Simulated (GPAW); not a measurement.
# Calculated records

## 1T-BiSeBr monolayer in an electric field

The cell holds 3 atoms: 1 Br, 1 Bi and 1 Se. Its edges and angles: a = 4.183 Å, b = 4.183 Å, c = 21.466 Å, α = 90.0°, β = 90.0°, γ = 120.0°. Vacuum lies along c.

```xyz
3
Lattice="4.1834 0.0000 0.0000 -2.0917 3.6229 0.0000 0.0000 0.0000 21.4664" Properties=species:S:1:pos:R:3
Br    2.0917    1.2076    9.0000
Bi    0.0000    0.0000   10.9166
Se    0.0000    2.4153   12.4664
```

```yaml
method: GPAW, PAW setups; slab in vacuum (and 2 further levels or steps)
program: GPAW 26.7.0
settings_of_one_run: mode pw, cutoff 400 eV, PBE, k mesh (9, 9), fermi-dirac smearing, smearing width 0.05 eV, nbands 160, dipole on, probe 6.8 Å, vac 9 Å
cost: 10 runs, 15 min in all on 1 thread of Arm Neoverse V2, shared host (the runs of this entry)
notes: The levels nearest the Fermi level on the mesh lie 1.56 eV apart, so the slab is gapped there: the smearing puts the Fermi level inside the gap, and from either face the ionisation energy is the work function plus 0.83 eV. Both are Kohn-Sham levels on the mesh, and semilocal gaps are too small, so the affinity tends to come out too large and the ionisation energy too small. The relaxation of atoms and cell ran in a fully periodic cell without the dipole layer, so the atoms of this polar layer felt a small spurious field. The layer’s cell and atoms come from the relaxation; spin-orbit coupling and temperature are left out.
work_function_upper_and_lower_face_fermi_level_placed_in_the_gap_by_the_smearing: 5.373 and 5.744 eV
ionisation_energy_from_the_upper_face_highest_filled_level_on_the_mesh: 6.21 eV
electron_affinity_from_the_upper_face_lowest_empty_kohn_sham_level_on_the_mesh: 4.65 eV
dipole_along_the_normal: 0.0312 e Å
induced_dipole_per_field: 0.439 e Å per V/Å
out_of_plane_polarisability_per_area_alpha_eps_0_a: 5.24 Å
```

The field induces 0.439 e Å per V/Å, a polarisable thickness α/(ε0 A) of 5.24 Å beside 3.47 Å between the outermost nuclei. A perfect conductor would give the distance between its two image planes; a dielectric of thickness t gives t(1 - 1/ε). The two faces differ by 0.37 eV, the step that the slab's dipole makes (e p/(ε0 A) gives 0.37 eV), so the dipole layer is needed.

[Logs are printed without paths, hosts, clocks, repeated set-up lines and the standing remarks that a program may print on its own settings, such as how far it seeks lower states.]

[Hosts, paths, dates, database ids (printed as entryN), source tags and the programs' standing remarks are cut or masked in the printed files.]
